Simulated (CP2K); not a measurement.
Two runs for the F K edge of trifluorotoluene. Run A: CP2K XAS_TDP, all-electron GAPW, PBEh(45%), aug-cc-pVDZ, TDA, no relativity. Run B differs in one setting.

First lines with a strength over 0.0015. A:

```tsv
atom	energy (eV)	states	strength, one atom
F1 (bonded to C)	683.15	1	0.0214
	685.86	2	0.0120
	685.99	1	0.0164
	686.35	1	0.0032
	686.52	1	0.0015
```

B:

```tsv
atom	energy (eV)	states	strength, one atom
F1 (bonded to C)	682.89	1	0.0205
	685.72	1	0.0246
	686.71	1	0.0087
	688.38	1	0.0050
	690.00	1	0.0017
```

**Question.** Which was it: the basis, GW2X switched on, the functional, scalar relativity switched on?

The basis (basis from aug-cc-pVDZ to 6-31G*; the lines alone don't name the new value). A basis moves diffuse and continuum lines far more than the leading valence line. Against PBEh(45%) in aug-cc-pVDZ, the leading line moves by -0.26 eV, to 682.89 eV. The next line of F1 over the strength cut lies 2.83 eV higher, against 2.71.

Measured cost of the runs behind these results (CP2K, PBEh(45%), all-electron, C7H5F3, 15 atoms), all on 2 threads of Arm Neoverse N1, shared host:

| run | basis | wall time |
| --- | --- | --- |
| core-level spectrum | aug-cc-pVDZ | 4 min |
| core-level spectrum (altered settings) | 6-31G* | 82 s |

[Banner, clock and machine lines of the logs are left out without a mark of their own.]

[Logs are printed without paths, hosts, clocks, repeated set-up lines and the standing remarks that a program may print on its own settings, such as how far it seeks lower states.]

[Hosts, paths, dates, database ids (printed as entryN), source tags and the programs' standing remarks are cut or masked in the printed files.]
